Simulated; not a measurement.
## CdC2 (built on the sites of a database entry of MgC2), mode at Γ of 79.6i cm⁻¹, pattern of space group no. 6: energy from the parent against largest atomic shift, fitted and tested on a withheld row

System: CdC2 (built on the sites of a database entry of MgC2), mode at Γ of 79.6i cm⁻¹, pattern of space group no. 6, 2 Cd and 4 C in the cell. Cell as run: a = 3.965, b = 3.965, c = 5.913 Å, angles 90.0, 90.0, 90.0°, 6 atoms. From the study “CdC2 (built on the sites of a database entry of MgC2): following an unstable mode”.

Method: DFT PBE, scalar-relativistic, plane waves, norm-conserving pseudopotentials. Settings shared by all rows: cutoff 1115.67 eV. Of the 4 patterns followed to their end from this parent, this one reaches the lowest energy. Another end point lies within 1 meV/atom; how such a difference moves with mesh and cutoff was not tested. Each path keeps the symmetry of its pattern, so a lower phase may lie along a pattern not tried. The q mesh stands for a supercell only 7.9 Å across, so branches between the solved wavevectors are rough. The starting cell was built on a prototype and not taken from a measurement, so the phase need not exist.

Results; the value marked ? is withheld:

```
largest atomic shift (Å)  energy from the parent (meV/atom)
                       0                               0.00
                    0.04                              -0.14
                    0.08                              -0.51
                    0.14                              -1.33
                    0.22                              -1.94
                    0.32                               1.28
                    0.45                                  ?
```

Q: Choose a law, fit it, and give the withheld energy from the parent (largest atomic shift = 0.45 Å).

**Law.** Measured from the parent, where it is zero, the energy is expanded in even powers of the amplitude, as for a mode whose two signs are alike. In symbols, E = c2 u² + c4 u⁴ + c6 u⁶, with energy from the parent in meV/atom.

**Fit.** Least squares on 5 rows gives c2 = -86.4586, c4 = 950.568 and c6 = 154.564.

```
largest atomic shift (Å)  computed     fit  computed − fit
                    0.04     -0.14  -0.136          -0.004
                    0.08     -0.51  -0.514           0.004
                    0.14     -1.33  -1.328          -0.002
                    0.22     -1.94  -1.940           0.000
                    0.32      1.28   1.280           0.000
```

The quadratic term is negative, so the parent is unstable along this mode; the fit's minimum lies at u = 0.212 Å, 1.95 meV/atom down.

**Prediction.** At largest atomic shift = 0.45 Å the law predicts 22.755 meV/atom. The computed value is 23.52 meV/atom, 0.765 above the prediction (3.4 % of it). The row lies beyond the fitted rows, so this is an extrapolation. The miss is 270 times the rms residual of the fit, 0.003.

So the prediction fails: the law follows the fitted rows but not this one.

Measured cost of this study's runs, whether or not they are used above (PBE, CdC2, 6 atoms, cutoff 1115.7 eV), all on 8 threads of Intel Xeon 6975P-C (Granite Rapids), shared host:

| run | k-mesh | q-mesh | runs | wall time |
| --- | --- | --- | --- | --- |
| SCF | 4×4×4 | – | 1 | 0.75 s |
| cell relaxation | 6×6×4 | – | 2 | 6.3 to 11 s each |
| cell relaxation | 8×8×4 | – | 3 | 4.8 to 38 s each |
| DFPT phonons | 8×8×4 | – | 1 | 83 s |
| DFPT phonons | 8×8×4 | 2×2×2 | 1 | 3.1 min |
| SCF | 8×8×4 | – | 21 | 1.9 to 6.6 s each |
| cell relaxation | 4×6×6 | – | 2 | 6.2 to 7.5 s each |
| DFPT phonons | 4×6×6 | – | 2 | 84 s to 1.9 min each |

[Logs are printed without paths, hosts, clocks, repeated set-up lines and the standing remarks that a program may print on its own settings, such as how far it seeks lower states.]

[Hosts, paths, dates, database ids (printed as entryN), source tags and the programs' standing remarks are cut or masked in the printed files.]
